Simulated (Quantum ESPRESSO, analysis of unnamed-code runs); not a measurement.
Computed results, one entry a study.

**AlP (F-43m):C_P (−1), modes by finite differences (Quantum ESPRESSO)**

The cell holds 64 atoms: 32 Al, 31 P and 1 C. Cell: a = 10.865 Å, b = 10.865 Å, c = 10.865 Å, α = 90.0°, β = 90.0°, γ = 90.0°. It derives from AlP. Nearest the centre at fractional (0.375, 0.375, 0.375): C8 at 0.01 Å, Al34 at 1.99 Å, Al57 at 1.99 Å, Al12 at 2.00 Å, Al19 at 2.00 Å, P46 at 3.76 Å, P37 at 3.76 Å, P38 at 3.76 Å. The cell carries charge −1.

```
method               : Quantum ESPRESSO plane-wave DFT, LDA, GBRV 1.5 LDA potentials; relaxation of all atoms of a defect supercell at fixed charge in a uniform background (and 2 further levels or steps)
program              : Quantum ESPRESSO 7.5 and analysis of the unnamed code runs 0.2.0
settings of one run  : cutoff 612.256 eV, 136 bands, valence C: 4.0, Al: 3.0, P: 5.0 e, potential kinds C: us, Al: us, P: us, LDA form PZ81
cost                 : 31 runs, 40 min in all on 4 MPI ranks of Arm Neoverse V1, shared host (the runs of this entry)
notes                : The cell carries charge −1 in a uniform background. The program’s warnings: negative rho. Limits: harmonic modes at zero temperature, one cell at the zone centre, and LDA’s own bond lengths, which move frequencies by a few per cent; hydrogen in a bridge or a short hydrogen bond is strongly anharmonic, and modes on the outer displaced atoms depend on the cut.
atoms displaced      : 5
highest modes        : 640 (3 modes), 421, 326 (3 modes), 323 (2 modes) cm⁻¹
highest mode lies on : C8, share 0.82
```

The highest mode lies at 640 cm⁻¹, with a share of 0.82 on C8. In the relaxed cell the nearest neighbours of C8 are Al57 at 1.99 Å, Al19 at 1.99 Å and Al12 at 1.99 Å.

[Logs are printed without paths, hosts, clocks, repeated set-up lines and the standing remarks that a program may print on its own settings, such as how far it seeks lower states.]

[Hosts, paths, dates, database ids (printed as entryN), source tags and the programs' standing remarks are cut or masked in the printed files.]
